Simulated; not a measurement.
## CaSiBH (built on the sites of a database entry of CaAlSiH): phonon inputs changed

Wanted: the effect of changed and faulty phonon settings on CaSiBH (built on the sites of a database entry of CaAlSiH).

Calculated with an electronic-structure code; DFT PBEsol, scalar-relativistic, plane waves, PAW.

The structure was built from a prototype and need not be the compound's stable phase.

**1. The structure**

The structure is trigonal, space group P3m1 (No. 156). Conventional cell: a = 3.589 Å, b = 3.589 Å, c = 4.498 Å, α = 90.00°, β = 90.00°, γ = 120.00°. Nearest to Ca lie 3 H at 2.14 Å and 3 B at 2.75 Å. Nearest to B lie 1 H at 1.28 Å and 3 Si at 2.14 Å and 3 Ca at 2.75 Å. Nearest to Si lie 3 B at 2.14 Å. H has 1 B at 1.28 Å and 3 Ca at 2.14 Å nearest. Farther neighbours are not listed.

Structure file:

```cif
data_structure
_symmetry_space_group_name_H-M 'P 1'
_symmetry_Int_Tables_number 1
_cell_length_a 3.5893
_cell_length_b 3.5893
_cell_length_c 4.4985
_cell_angle_alpha 90.000
_cell_angle_beta 90.000
_cell_angle_gamma 120.000
_cell_volume 50.19
loop_
_atom_site_label
_atom_site_type_symbol
_atom_site_fract_x
_atom_site_fract_y
_atom_site_fract_z
_atom_site_occupancy
Ca1 Ca 0.00000 0.00000 0.01766 1
B2 B 0.66667 0.33333 0.41935 1
Si3 Si 0.33333 0.66667 0.53573 1
H4 H 0.66667 0.33333 0.13397 1
```

**2. Linear response at the zone centre**

The cell comes from relaxations at this level that are not shown. The zone centre comes first: it holds the modes that light can see, as far as symmetry allows. No field response is asked.

File input.yaml:

```yaml
crystal:
  lattice:
    - [3.5893421526, 0.0, 0.0]
    - [-1.7946710763, 3.108461487, 0.0]
    - [0.0, 0.0, 4.498455722]
  atoms:
    - { symbol: Ca, position: [0.0, 0.0, 1.0176578133] }
    - { symbol: B, position: [0.6666666667, 0.3333333333, 0.4193465857] }
    - { symbol: Si, position: [0.3333333333, 0.6666666667, 0.5357300161] }
    - { symbol: H, position: [0.6666666667, 0.3333333333, 0.1339655848] }
kpoints:
  mp_grid: { grid: [12, 12, 8] }
hamiltonian:
  xc: pbesol
scf:
  occupations: { method: gaussian, width: 0.01 }
output:
  eigenvalues: true
phonons:
  method: dfpt
```

Launch:

```console
$ dft run input.yaml --threads 4 --pin off --max-ram 7168MiB --backend cpu --events-out ev --progress --plain --runs-dir out
```

Numbers of over 12 decimals in the logs are rounded to 6 here.

Output:

```text
Engine: dft, aarch64-unknown-linux-gnu
Pseudopotentials: kind: paw
Pseudopotential: Ca, paw, valence charge 10, recommended cutoff 420 eV (normal), Ca.paw
Pseudopotential: B, paw, valence charge 3, recommended cutoff 420 eV (normal), B.paw
Pseudopotential: Si, paw, valence charge 4, recommended cutoff 420 eV (normal), Si.paw
Pseudopotential: H, paw, valence charge 1, recommended cutoff 420 eV (normal), H.paw
Functional definition: PBEsol
  exchange = pbesol_x
  correlation = pbesol_c
Crystal: 4 atoms, lattice volume = 50.191 Å³
Basis set: ecut = 420 eV, 981 PW (Γ), exchange–correlation on 48×48×64 points (8 copies of the dense FFT grid, shifted against one another)
Bands: 13, of which v1, the nominal top of the filled ones, is band 9 counted from 1 (8 counted from 0)
Symmetry: 6 space group operations
k-points: 320 of 1152 (irreducible under 2 space group operations, time reversal used)
Non-local potential: Ca, projectors of the file, l = 0: 3, l = 1: 2, l = 2: 2
Non-local potential: B, projectors of the file, l = 0: 2, l = 1: 2, l = 2: 1
Non-local potential: Si, projectors of the file, l = 0: 2, l = 1: 2, l = 2: 2
Non-local potential: H, projectors of the file, l = 0: 2, l = 1: 1
PAW form: soft (Blöchl's): semilocal exchange-correlation on the pseudo side does not see the compensation charge
PAW frozen core: Ca, regenerated for the run's functional, and the local potential with it (the file was generated under x = pbe(κ = 0.804, μ = 0.219515), c = pbe(β = 0.066725))
PAW frozen core: B, regenerated for the run's functional, and the local potential with it (the file was generated under x = pbe(κ = 0.804, μ = 0.219515), c = pbe(β = 0.066725))
PAW frozen core: Si, regenerated for the run's functional, and the local potential with it (the file was generated under x = pbe(κ = 0.804, μ = 0.219515), c = pbe(β = 0.066725))
PAW one-centre angular grid: Ca, 110 points (default); XC on 64 Gauss nodes
PAW one-centre angular grid: B, 110 points (default); XC on 64 Gauss nodes
PAW one-centre angular grid: Si, 110 points (default); XC on 64 Gauss nodes
PAW one-centre angular grid: H, 110 points (default); XC on 64 Gauss nodes
Initial density: superposition of atomic densities (neutral atoms: chi_scale 0, normalization atom), corrected by the library's trained network
Initial wavefunctions: pseudopotential atomic-orbital guess
Functional: x = pbesol(κ = 0.804, μ = 0.123457), c = pbesol(β = 0.046)
SCF iter   1: F=—  HF=-2584.969291 eV  |F-HF|=—  |Δ(HF+E_count)|=         —  Δρ=5.85e-3  dr2=2.42e-2  ethr=1.77e-3  ⟨swp⟩=7.3  Hψ=30635  notcnv=0
preconditioner: auto → none  [insulator: Δε(μ)=0.173 eV  Ē_g=8.201 eV  σ=0.010 eV  W_gap=1.00  n_scr=8 (ndim 8)  ℏωp=16.6 eV  f_vac=0.000  D(μ)=0.00/eV (n_scr^D=0)  ε∞_Penn≈5.1]
SCF iter   2: F=—  HF=-2584.963073 eV  |F-HF|=—  |Δ(HF+E_count)|=   6.22e-3  Δρ=2.14e-3  dr2=3.40e-3  ethr=1.34e-4  ⟨swp⟩=2.5  Hψ=9573  notcnv=0
SCF iter   3: F=—  HF=-2584.962292 eV  |F-HF|=—  |Δ(HF+E_count)|=   7.81e-4  Δρ=9.73e-4  dr2=3.88e-4  ethr=1.89e-5  ⟨swp⟩=2.2  Hψ=6819  notcnv=0
SCF iter   4: F=—  HF=-2584.962262 eV  |F-HF|=—  |Δ(HF+E_count)|=   3.01e-5  Δρ=4.43e-4  dr2=8.90e-5  ethr=2.16e-6  ⟨swp⟩=2.9  Hψ=7073  notcnv=0
SCF iter   5: F=—  HF=-2584.962250 eV  |F-HF|=—  |Δ(HF+E_count)|=   1.22e-5  Δρ=1.16e-4  dr2=5.50e-6  ethr=4.95e-7  ⟨swp⟩=2.8  Hψ=6633  notcnv=0
SCF iter   6: F=—  HF=-2584.962250 eV  |F-HF|=—  |Δ(HF+E_count)|=   4.16e-7  Δρ=2.64e-5  dr2=4.99e-7  ethr=3.06e-8  ⟨swp⟩=3.0  Hψ=6663  notcnv=0
SCF iter   7: F=—  HF=-2584.962250 eV  |F-HF|=—  |Δ(HF+E_count)|=   5.24e-7  Δρ=5.76e-6  dr2=8.69e-9  ethr=2.77e-9  ⟨swp⟩=2.0  Hψ=5663  notcnv=0
SCF iter   8: F=—  HF=-2584.962250 eV  |F-HF|=—  |Δ(HF+E_count)|=   4.50e-9  Δρ=1.27e-6  dr2=3.20e-10  ethr=4.83e-11  ⟨swp⟩=2.6  Hψ=6332  notcnv=0
SCF iter   9: F=-2584.962250 eV  HF=-2584.962250 eV  |F-HF|=3.64e-12  |Δ(HF+E_count)|=  2.56e-10  Δρ=1.17e-7  dr2=8.60e-12  ethr=1.00e-12  ⟨swp⟩=4.0  Hψ=19883  notcnv=0
SCF 1 converged in 9 iterations: F = -2584.962250 eV  dr2 = 8.60e-12
  greatest PAW one-centre occupation: 0.995 electrons in one spin orbital (limit 2), on the Ca atom at site 0 (counted from 0), in its partial waves of l = 0
DFPT response loops at Γ: preconditioner auto → Resta (q_TF=auto, 2.300 Å⁻¹)  ε∞=18.3 (no band partly filled); β = 1.00, the filter's whole step (`scf.mixing.beta` (0.50) is not read by the response loops at its default; to damp them type it under 1.00, their step now; it binds the ground state too); Broyden in place of MSR1
SCF converged after 9 iterations
Free energy (F): -2584.962250 eV
Harris-Foulkes:  -2584.962250 eV  (|F-HF|=3.64e-12)
Internal energy: -2584.962250 eV  (E = F + TS)
E sigma→0 (E₀):  -2584.962250 eV
Fermi energy:    9.059023 eV
--- Per-component energies (eV) ---
  E_band       = -101.406443
  E_kinetic    = 383.071993
  E_local      = -753.446833  (includes V_loc(G=0)·N_el)
  E_nonlocal   = 103.439311
  E_hartree    = 252.616722
  E_xc         = -232.904340
  E_vxc        = -268.966959  (∫ρ·V_xc dr)
  E_paw        = -1411.790019  (= ΣΔE_a)
  E_vpaw       = -70.736105  (= ΣTr[D̂ρ^β])
  E_aug_tail   = -0.001312  (compensation charges beyond the density's cutoff)
  E_ewald      = -926.112838
  E_core_change = 0.165066  (= ΣΔE_core)
  E_smearing   = -0.000000  (= −TS)
  E_closure    = 0.000000  (closes the sum)
  Σ components = -2584.962250   (vs F -2584.962250, Δ=0.00e0)
--- Band table (eV; the first three rows and the last of 320) ---
  k-point 0: bands = [... 5 lower, 2.6659, 6.8067, 7.6695, 7.6695, 10.9589, 12.3983, 12.3983, 13.1144]
  k-point 1: bands = [... 5 lower, 2.3880, 7.1325, 7.7155, 7.7155, 11.0081, 12.0162, 12.0162, 12.8182]
  k-point 2: bands = [... 5 lower, 1.7888, 7.8350, 7.8350, 7.8684, 11.1333, 11.4854, 11.4854, 12.3528]
  k-point 319: bands = [... 5 lower, 1.6798, 3.8632, 4.9438, 6.9855, 11.7330, 12.5570, 12.8244, 13.5260]
--- Phonons (Γ-DFPT): 8 representative perturbations + reference, on 320 of 1152 k-points (Σ response iterations 24) ---
  k mesh reduced under 2 symmetry operations, with k and −k counted as one. Each operation leaves every solved perturbation unchanged. A smaller set is not used because it would not reduce the number of displacements times k-points to solve
  ASR residual: 3.880e-5 → 0.000e0 eV/Å²; symmetrization residual: 3.367e-7 eV/Å²
  ASR residual per site (eV/Å²): 1.90e-5 9.87e-6 3.88e-5 2.12e-5
  Γ frequencies (cm⁻¹): 0.00 0.00 0.00 240.88 240.88 247.77 444.02 602.78 602.78 1139.16 1139.16 1885.94
  non-analytic LO–TO correction: not included (Born effective charges unavailable; polar crystals: no LO–TO splitting at Γ)
```

Wall time 30 s (4 threads of Arm Neoverse V2, shared host); peak memory 0.92 GiB.

Numbers from this step:

| Quantity | Value |
| --- | --- |
| gap on the k-mesh | 0.1793 eV |
| volume per atom | 12.55 Å³ |
| sum-rule residual before enforcement | 3.88e-5 eV/Å² |
| point group | 3m |
| highest optical mode at the zone centre (no LO-TO term) | 1886 cm⁻¹ |
| lowest optical zone-centre mode | 240.9 cm⁻¹ |

Without the LO-TO term. Patterns of degenerate modes are one choice out of their space. The modes at Γ (shares of kinetic energy by element, %):

| mode | frequency (cm⁻¹) | symmetry | Ca % | B % | Si % | H % |
| --- | --- | --- | --- | --- | --- | --- |
| 1 | 0.0 | acoustic | 50 | 14 | 35 | 1 |
| 2 | 0.0 | acoustic | 50 | 14 | 35 | 1 |
| 3 | 0.0 | acoustic | 50 | 14 | 35 | 1 |
| 4 | 240.9 | E | 49 | 11 | 40 | 0 |
| 5 | 240.9 | E | 49 | 11 | 40 | 0 |
| 6 | 247.8 | A1 | 49 | 23 | 26 | 2 |
| 7 | 444.0 | A1 | 1 | 57 | 39 | 4 |
| 8 | 602.8 | E | 0 | 75 | 25 | 0 |
| 9 | 602.8 | E | 0 | 75 | 25 | 0 |
| 10 | 1139.2 | E | 1 | 0 | 0 | 99 |
| 11 | 1139.2 | E | 1 | 0 | 0 | 99 |
| 12 | 1885.9 | A1 | 0 | 7 | 0 | 93 |

Displacements in mode 4 (240.9 cm⁻¹), the largest set to 1:
```
Ca1 -0.04  0.93  0.00
B2   0.03 -0.85  0.00
Si3  0.04 -1.00  0.00
H4  -0.01  0.14  0.00
```

Displacements in mode 12 (1885.9 cm⁻¹), the largest set to 1:
```
Ca1  0.00  0.00  0.00
B2   0.00  0.00 -0.08
Si3  0.00  0.00  0.00
H4   0.00  0.00  1.00
```

Before it was imposed, the acoustic sum rule was missed by 3.9e-5 eV/Å². Small misses are needed for a sound result but don't prove that mesh and cutoff are converged. The lowest optical mode is real, 241 cm⁻¹.

**3. Response at finite wavevector**

Stability and thermal properties need the whole zone. Linear response on a 3×3×2 q mesh gives force constants as far as a supercell of that size would.

input.yaml: that of step 2 with these lines changed.

```diff
@@ -20 +20,9 @@
   method: dfpt
+  qmesh: [3, 3, 2]
+  temperatures: { t_max: 1000, t_step: 50 }
+  qpath:
+    path:
+      - [[0.0, 0.0, 0.0], [0.5, 0.0, 0.0], [0.33333333, 0.33333333, 0.0], [0.0, 0.0, 0.0], [0.0, 0.0, 0.5], [0.5, 0.0, 0.5], [0.33333333, 0.33333333, 0.5], [0.0, 0.0, 0.5]]
+      - [[0.5, 0.0, 0.5], [0.5, 0.0, 0.0]]
+      - [[0.33333333, 0.33333333, 0.5], [0.33333333, 0.33333333, 0.0]]
+    npoints: 10
```

Output:

```text
Warning: phonons: the dynamical matrix that this run interpolates holds no multipole term above the dipole-dipole one, and a site of this crystal is no centre of inversion, so its interpolated transverse optical and acoustic branches and sound speeds can stay off near Gamma, and the density of states and the thermodynamics with them. What a run solves at a wave vector of phonons.qpoints, Gamma apart, where the deck admits one, is free of this, and under fd what a larger phonons.supercell samples
[...]
Crystal: 4 atoms, lattice volume = 50.191 Å³
Basis set: ecut = 420 eV, 981 PW (Γ), exchange–correlation on 48×48×64 points (8 copies of the dense FFT grid, shifted against one another)
Bands: 13, of which v1, the nominal top of the filled ones, is band 9 counted from 1 (8 counted from 0)
Symmetry: 6 space group operations
k-points: 131 of 1152 (time reversal used)
[...]
SCF iter   1: F=—  HF=-2584.969293 eV  |F-HF|=—  |Δ(HF+E_count)|=         —  Δρ=5.85e-3  dr2=2.42e-2  ethr=1.77e-3  ⟨swp⟩=7.3  Hψ=12508  notcnv=0
[...]
SCF iter   9: F=-2584.962250 eV  HF=-2584.962250 eV  |F-HF|=3.64e-12  |Δ(HF+E_count)|=  2.52e-10  Δρ=1.15e-7  dr2=7.97e-12  ethr=1.00e-12  ⟨swp⟩=4.0  Hψ=8139  notcnv=0
SCF 1 converged in 9 iterations: F = -2584.962250 eV  dr2 = 7.97e-12
[...]
iter 1 solved again at ethr=2.43e-6 eV; its pass at ethr=3.10e-3 eV (dr2=4.38e-4 eV) is discarded
SCF iter   1: F=—  HF=-2584.962249 eV  |F-HF|=—  |Δ(HF+E_count)|=         —  Δρ=1.07e-6  dr2=5.44e-10  ethr=2.43e-6  ⟨swp⟩=2.9  Hψ=16865  notcnv=0
eigensolver tolerance schedule: the retry pair's looser diagonalisation over-reported the residual by 804690.29 of it (diagonalisation noise at an unbounded share of the residual, at the tolerance the schedule requests for it); recorded, not acted on — ethr = c·dr2/N_el stays at c = 1.0e-1
[...]
SCF iter   2: F=—  HF=-2584.962250 eV  |F-HF|=—  |Δ(HF+E_count)|=   1.14e-6  Δρ=7.52e-7  dr2=4.50e-10  ethr=3.02e-12  ⟨swp⟩=3.9  Hψ=4302  notcnv=0
[...]
SCF iter   5: F=-2584.962250 eV  HF=-2584.962250 eV  |F-HF|=3.64e-12  |Δ(HF+E_count)|=  7.28e-12  Δρ=1.09e-7  dr2=4.84e-12  ethr=1.00e-12  ⟨swp⟩=1.5  Hψ=4018  notcnv=0
SCF 2 converged in 5 iterations: F = -2584.962250 eV  dr2 = 4.84e-12
k-points: 320 of 1152 (irreducible under 2 space group operations, time reversal used)
[...]
SCF iter   5: F=-2584.962250 eV  HF=-2584.962250 eV  |F-HF|=5.14e-11  |Δ(HF+E_count)|=  2.00e-11  Δρ=3.50e-7  dr2=7.65e-11  ethr=1.00e-12  ⟨swp⟩=4.1  Hψ=18011  notcnv=0
SCF 3 converged in 5 iterations: F = -2584.962250 eV  dr2 = 7.65e-11
NSCF: frozen V_eff on 270 k-points
[...]
── the response to a field inside a basis, on 12×12×8 k-points: an SCF that follows is theirs, and a resumed run solves both again ──
Bands: 10, of which v1, the nominal top of the filled ones, is band 9 counted from 1 (8 counted from 0)
k-points: 312 of 1152 (irreducible under 2 space group operations, time reversal used)
[...]
Eigensolver: Dense (312 Hₖ)
SCF iter   1: F=—  HF=-2584.960979 eV  |F-HF|=—  |Δ(HF+E_count)|=         —  Δρ=1.35e-4  dr2=1.71e-6  ethr=1.00e-1
[...]
SCF iter   3: F=-2584.960981 eV  HF=-2584.960981 eV  |F-HF|=6.27e-8  |Δ(HF+E_count)|=   6.74e-7  Δρ=1.08e-5  dr2=8.51e-8  ethr=2.09e-9
SCF 1 converged in 3 iterations: F = -2584.960981 eV  dr2 = 8.51e-8
[...]
DFPT response loops at q = (0, 0, 0) (fractional): preconditioner auto → Resta (q_TF=auto, 2.300 Å⁻¹)  ε∞=18.3 (no band partly filled); β = 1.00, the filter's whole step (`scf.mixing.beta` (0.50) is not read by the response loops at its default; to damp them type it under 1.00, their step now; it binds the ground state too); Broyden in place of MSR1
[...]
SCF converged after 9 iterations
Free energy (F): -2584.962250 eV
[...]
Internal energy: -2584.962250 eV  (E = F + TS)
E sigma→0 (E₀):  -2584.962250 eV
Fermi energy:    9.059023 eV
[...]
--- Band table (eV; the first three rows and the last of 131) ---
  k-point 0: bands = [... 5 lower, 2.6659, 6.8067, 7.6695, 7.6695, 10.9589, 12.3983, 12.3983, 13.1144]
  k-point 1: bands = [... 5 lower, 2.3880, 7.1325, 7.7155, 7.7155, 11.0081, 12.0162, 12.0162, 12.8182]
  k-point 2: bands = [... 5 lower, 1.7888, 7.8350, 7.8350, 7.8684, 11.1333, 11.4854, 11.4854, 12.3528]
  k-point 130: bands = [... 5 lower, 1.2291, 3.8654, 4.3986, 7.0111, 11.2266, 12.7919, 13.6632, 13.8464]
--- Phonons (Γ-DFPT): 8 representative perturbations + reference (Σ response iterations 24) ---
  ASR residual: 3.890e-5 → 0.000e0 eV/Å²; symmetrization residual: 2.594e-7 eV/Å²
  ASR residual per site (eV/Å²): 1.72e-5 8.71e-6 3.89e-5 1.89e-5
[...]
Unit cell's response to a homogeneous field: 3 representative field directions (Σ response iterations 12)
  ε∞ (high-frequency dielectric tensor):
       12.911428     0.000000    -0.000000
        0.000000    12.911428    -0.000000
       -0.000000    -0.000000    13.482676
  ε⁰ (static dielectric tensor): not given — the deck does not say what the cell's rigid motions are, and on a molecule in a box or a wire the rigid rotations would enter the sum over the modes at Γ. For a crystal or a slab, whose only rigid motions are the translations, set phonons.rigid_motions: translations.
  Born effective charges Z* (e; rows j = field, columns β = displacement):
    site 0:
         1.96233    0.00000   -0.00000
         0.00000    1.96233    0.00000
        -0.00000    0.00000    2.63570
    site 1:
        -0.80607    0.00000    0.00000
        -0.00000   -0.80607   -0.00000
         0.00000   -0.00000    0.60432
    site 2:
        -0.29870   -0.00000    0.00000
        -0.00000   -0.29870   -0.00000
         0.00000    0.00000   -1.57687
    site 3:
        -0.85755   -0.00000    0.00000
        -0.00000   -0.85755    0.00000
         0.00000    0.00000   -1.66315
  Z* charge neutrality: 1.019e-3 e pre-enforcement
  solved inside a basis spanned on the 12×12×8 k-mesh, on 12×12×8 k-points, its susceptibility summed on 16×16×12: ε∞ is read to err by 3.9e-2, Z* by 1.2e-2 e; Z* is corrected for what the basis lacks
  optical modes at Γ without the LO–TO term, one row a degenerate level:
      ω (cm⁻¹)  modes    IR ((D/Å)²/amu)
        240.88      2             4.7219
        247.77      1             8.1704
        444.02      1             0.0587
        602.78      2             2.3367
       1139.16      2            33.9576
       1885.94      1            61.9010
  optical modes at Γ + LO–TO along q̂ = [1.0000, 0.0000, 0.0000]:
      ω (cm⁻¹)  modes    IR ((D/Å)²/amu)
        240.88      1             2.3609
        247.77      1             8.1704
        255.66      1             2.1070
        444.02      1             0.0587
        602.78      1             1.1684
        605.85      1             1.0903
       1139.16      1            16.9788
       1163.66      1            17.3108
       1885.94      1            61.9010
  optical modes at Γ + LO–TO along q̂ = [0.0000, 1.0000, 0.0000]:
      ω (cm⁻¹)  modes    IR ((D/Å)²/amu)
        240.88      1             2.3609
        247.77      1             8.1704
        255.66      1             2.1070
        444.02      1             0.0587
        602.78      1             1.1684
        605.85      1             1.0903
       1139.16      1            16.9788
       1163.66      1            17.3108
       1885.94      1            61.9010
  optical modes at Γ + LO–TO along q̂ = [0.0000, 0.0000, 1.0000]:
      ω (cm⁻¹)  modes    IR ((D/Å)²/amu)
        240.88      2             4.7219
        292.80      1             7.2958
        444.26      1             0.0778
        602.78      2             2.3367
       1139.16      2            33.9576
       1937.33      1            62.7566
--- Phonons (arbitrary-q DFPT): 6 irreducible q on the 3×3×2 mesh ---
  q = [0.0000, 0.0000, 0.0000] (star 1, of the zone-centre solve; hermiticity 3.52e-8, symmetrization 2.16e-14): -0.00 0.00 0.00 240.88 240.88 247.77 444.02 602.78 602.78 1139.16 1139.16 1885.94
  q = [0.0000, 0.0000, -0.5000] (star 1, 8 solved perturbations in 1804 linear systems a pass and spin channel, the states on 320 of 1152 k-point pairs; hermiticity 7.27e-6, symmetrization 3.96e-7): 140.83 140.83 199.97 200.95 200.95 244.76 455.86 602.05 602.05 1149.63 1149.63 1950.61
  q = [0.0000, 0.3333, 0.0000] (star 6, 12 solved perturbations on 624 of 1152 k-point pairs; hermiticity 6.04e-8, symmetrization 4.51e-8): 148.88 159.62 214.12 256.40 271.00 308.65 438.51 561.98 596.63 1141.43 1168.47 1897.64
[...]
sum rule: each row above includes the acoustic sum rule's correction from the zone centre's row sums; it moved no ω² by more than (2.26 cm⁻¹)²
  mesh force constants: q→R imaginary residual 0.00e0; ASR residual 3.890e-5 → 0.000e0 eV/Å²; symmetrization residual 1.421e-14 eV/Å²
  interpolated dispersion: 94 rows × 12 modes
  density of states and harmonic sums: on the 21×21×14 q-mesh, interpolated from the force constants of a 3×3×2 supercell (with the dipole–dipole term)
  largest difference from the sums on the solved wave vectors: F 3.19e-2 eV, S 4.63e-5 and C_V 1.42e-5 eV/K
  zero-point energy: 0.442253 eV/cell   skipped modes (ω ≤ 0): 3   left out of the sums: 4.05e-5 of the cell's modes: C_V's classical limit lies that fraction below 3 k_B per atom; for a crystal, a wire or a layer, F and S can be off by more, and a phonons.interpolated_qmesh denser along its periods is the remedy for the sampling
```

It took 4.6 min on 4 threads; peak memory 1.6 GiB.

This step gave:

- sum-rule residual before enforcement: 3.89e-5 eV/Å²
- lowest frequency on the path: 0 cm⁻¹
- highest frequency on the path or at a solved wavevector: 1951 cm⁻¹
- lowest mode on the q mesh (acoustic modes at Γ apart): 128.3 cm⁻¹

Frequencies (cm⁻¹) solved at each irreducible wavevector; negative means imaginary. Frequencies by wavevector, by row:

| q in reciprocal lattice units | star | mode 1 | mode 2 | mode 3 | mode 4 | mode 10 | mode 11 | mode 12 |
| --- | --- | --- | --- | --- | --- | --- | --- | --- |
| 0 0 0 | 1 | 0 | 0 | 0 | 240.9 | 1139 | 1139 | 1886 |
| 0 0 -0.5 | 1 | 140.8 | 140.8 | 200 | 200.9 | 1150 | 1150 | 1951 |
| 0 0.3333 0 | 6 | 148.9 | 159.6 | 214.1 | 256.4 | 1141 | 1168 | 1898 |
| 0 0.3333 -0.5 | 6 | 128.3 | 154.4 | 193.9 | 258.3 | 1140 | 1155 | 1896 |
| 0.3333 0.3333 0 | 2 | 160.1 | 192.6 | 195.9 | 301.7 | 1129 | 1168 | 1901 |
| 0.3333 0.3333 -0.5 | 2 | 146 | 198.1 | 237.4 | 259.8 | 1123 | 1192 | 1863 |

Symmetry leaves 6 wavevectors to solve. The lowest mode among them, the acoustic zeros apart, lies at q = (0, 0.333, -0.5) and is real, 128 cm⁻¹.

[end of part 1 of 2]

[Logs are printed without paths, hosts, clocks, repeated set-up lines and the standing remarks that a program may print on its own settings, such as how far it seeks lower states.]

[Hosts, paths, dates, database ids (printed as entryN), source tags and the programs' standing remarks are cut or masked in the printed files.]
